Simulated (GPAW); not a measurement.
**WSeS (2H monolayer (Janus)): G0W0 on several meshes in GPAW**

How does the mesh move the gap of WSeS (2H monolayer (Janus))?

Calculated with GPAW 26.7.0; PBE and many-body steps on it, plane waves.

Most raw output is cut from this account.

## 1. Set-up

The cell holds 3 atoms: 1 W, 1 S and 1 Se. Cell: a = 3.251 Å, b = 3.251 Å, c = 14.600 Å, α = 90.0°, β = 90.0°, γ = 120.0°. Vacuum lies along c.

Structure file:

```xyz
3
Lattice="3.2510 0.0000 0.0000 -1.6255 2.8154 0.0000 0.0000 0.0000 14.6000" Properties=species:S:1:pos:R:3
W     0.0000    1.8770    7.3586
S     1.6255    0.9385    8.8967
Se    1.6255    0.9385    5.6447
```

The structure was relaxed with PBE. The runs that relaxed it are not among those shown. Spin-orbit coupling is left out unless a step names it.

## 2. Empty states on the mesh, 9×9×1 mesh, 151 bands

This step: GPAW 26.7.0; DFT, PBE, plane waves, PAW.

The sums over transitions need many empty states on a uniform mesh; this step solves for them.

The input, run.py:

```python
import json
import numpy as np
from gpaw.mpi import world
from gpaw import GPAW

calc = GPAW('gs.gpw').fixed_density(kpts={'size': (9, 9, 1), 'gamma': True},
    nbands=176,
    convergence={'bands': 151},
    txt='nscf.txt')
calc.write('full.gpw', mode='all')
res = {}
kpts = calc.get_ibz_k_points()
res['kpts'] = kpts
res['eigenvalues'] = [calc.get_eigenvalues(kpt=k) for k in range(len(kpts))]
res['n_electrons'] = calc.get_number_of_electrons()

if world.rank == 0:
    with open('result.json', 'w') as f:
        json.dump(res, f, default=lambda x: x.tolist())
```

The run is started by

```
> mpirun -n 4 gpaw python run.py
```

The job ended after 46 s (4 MPI ranks of Arm Neoverse V1, shared host; peak memory 0.92 GiB; 3.1 min of CPU time).

This step gave:

- gap: 1.700 eV
- k of the valence top: 0.3333, 0.3333, 0
- k of the conduction bottom: 0.3333, 0.3333, 0
- least direct gap: 1.700 eV
- k points computed: 12
- lowest point of the top converged band, above the valence top: 55.7500 eV

On this mesh the gap is 1.700 eV.

## 3. 9×9×1

Now the one-shot GW correction: screening in the RPA, then the self-energy of the levels asked for.

This step: G0W0 on PBE, plane waves, PAW.

The input, run.py:

```python
import json
import numpy as np
from gpaw.mpi import world
from gpaw.response.g0w0 import G0W0

gw = G0W0('full.gpw',
    filename='gw',
    kpts=[0, 6],
    bands=(11, 15),
    ecut=36,
    nbands=65,
    truncation='2D',
    integrate_gamma='sphere',
    q0_correction=True,
    frequencies={'type': 'nonlinear', 'domega0': 0.15, 'omega2': 15.0},
    eta=0.1,
    nblocksmax=True)
gw.calculate()
res = {mode: {k: v for k, v in r.items() if k != 'sigma_eskwn'}
       for mode, r in gw.all_results.items()}

if world.rank == 0:
    with open('result.json', 'w') as f:
        json.dump(res, f, default=lambda x: x.tolist())
```

The run is started by

```
> mpirun -n 4 gpaw python run.py
```

Wall time 49 s (4 MPI ranks); peak memory 1.8 GiB.

This step gave:

```
G0W0 gap on the points computed              : 2.668 eV
least direct G0W0 gap on the computed points : 2.668 eV
Z at the valence top                         : 0.7538
Z at the conduction bottom                   : 0.7482
starting gap on the mesh                     : 1.700 eV
k of the valence top                         : 0.3333, 0.3333, 0
k of the conduction bottom                   : 0.3333, 0.3333, 0
```

The gap on the mesh goes from 1.70 eV to 2.67 eV, a correction of +0.97 eV.

## 4. Empty states on the mesh, 6×6×1 mesh, 75 bands

This step: DFT, PBE, plane waves, PAW.

The input, run.py:

```python
import json
import numpy as np
from gpaw.mpi import world
from gpaw import GPAW

calc = GPAW('gs.gpw').fixed_density(kpts={'size': (6, 6, 1), 'gamma': True},
    nbands=87,
    convergence={'bands': 75},
    txt='nscf.txt')
calc.write('full.gpw', mode='all')
res = {}
kpts = calc.get_ibz_k_points()
res['kpts'] = kpts
res['eigenvalues'] = [calc.get_eigenvalues(kpt=k) for k in range(len(kpts))]
res['n_electrons'] = calc.get_number_of_electrons()

if world.rank == 0:
    with open('result.json', 'w') as f:
        json.dump(res, f, default=lambda x: x.tolist())
```

The run is started by

```
> mpirun -n 4 gpaw python run.py
```

Wall time 13 s (4 MPI ranks); peak memory 0.8 GiB; 51 s of CPU time.

This step gave:

```
gap                                                           : 1.700 eV
k of the valence top                                          : 0.3333, 0.3333, 0
k of the conduction bottom                                    : 0.3333, 0.3333, 0
least direct gap                                              : 1.700 eV
k points computed                                             : 7
lowest point of the top converged band, above the valence top : 31.26 eV
```

On this mesh the gap is 1.700 eV.

## 5. 6×6×1

This step: G0W0 on PBE, plane waves, PAW.

The input, run.py:

```python
import json
import numpy as np
from gpaw.mpi import world
from gpaw.response.g0w0 import G0W0

gw = G0W0('full.gpw',
    filename='gw',
    kpts=[0, 4],
    bands=(11, 15),
    ecut=36,
    nbands=65,
    truncation='2D',
    integrate_gamma='sphere',
    q0_correction=True,
    frequencies={'type': 'nonlinear', 'domega0': 0.15, 'omega2': 15.0},
    eta=0.1,
    nblocksmax=True)
gw.calculate()
res = {mode: {k: v for k, v in r.items() if k != 'sigma_eskwn'}
       for mode, r in gw.all_results.items()}

if world.rank == 0:
    with open('result.json', 'w') as f:
        json.dump(res, f, default=lambda x: x.tolist())
```

The run is started by

```
> mpirun -n 4 gpaw python run.py
```

Run time: 17 s. Hardware: 4 MPI ranks; peak memory 1.3 GiB.

Numbers from this step:

```
G0W0 gap on the points computed              : 2.690 eV
least direct G0W0 gap on the computed points : 2.690 eV
Z at the valence top                         : 0.7531
Z at the conduction bottom                   : 0.7469
starting gap on the mesh                     : 1.700 eV
k of the valence top                         : 0.3333, 0.3333, 0
k of the conduction bottom                   : 0.3333, 0.3333, 0
```

Against G0W0 in GPAW (9×9×1 mesh, 65 bands, screening to 36 eV, full frequency, Hilbert transform), the gap moves by +0.022 eV.

## 6. The runs together

Times are wall times on 4 MPI ranks of Arm Neoverse V1, shared host, good to a factor of about two.

| run | mesh | bands | screening cutoff (eV) | DFT gap (eV) | gap on the mesh (eV) | direct (eV) | time |
| --- | --- | --- | --- | --- | --- | --- | --- |
| 9×9×1 | 9×9×1 | 65 | 36 | 1.700 | 2.668 | 2.668 | 49 s |
| 6×6×1 | 6×6×1 | 65 | 36 | 1.700 | 2.690 | 2.690 | 17 s |

## 7. Outcome

* 9×9×1: 2.668 eV
* 6×6×1: 2.690 eV
* known limits: not at the basis limit; no spin-orbit coupling

In words: 6×6×1: +0.022 eV against 9×9×1. Bands and cutoff are finite, so the gap is not at the basis limit. The miss can reach some tenths of an eV and take either sign; the mesh is an error of its own. These stock PAW sets were not made for GW; the filled d or f shell of Se and W lies in the frozen core, which bears on start and correction. In the G0W0 runs levels were corrected at 2 k points alone, so a gap called «on the mesh» is the least over those, and an edge elsewhere would be missed. Mesh or cutoff lie under what a gap needs, so these runs test behaviour and cost; their gaps are not to be quoted. The many-body steps are scalar-relativistic: spin-orbit coupling is not in them.

[Paths, hosts, dates, memory and timing lines, banners, echoed tables and standing remarks are left out of the program output.]

[Logs are printed without paths, hosts, clocks, repeated set-up lines and the standing remarks that a program may print on its own settings, such as how far it seeks lower states.]

[Runs of the session that timed out or met a known fault of the program may be left out.]

[Hosts, paths, dates, database ids (printed as entryN), source tags and the programs' standing remarks are cut or masked in the printed files.]
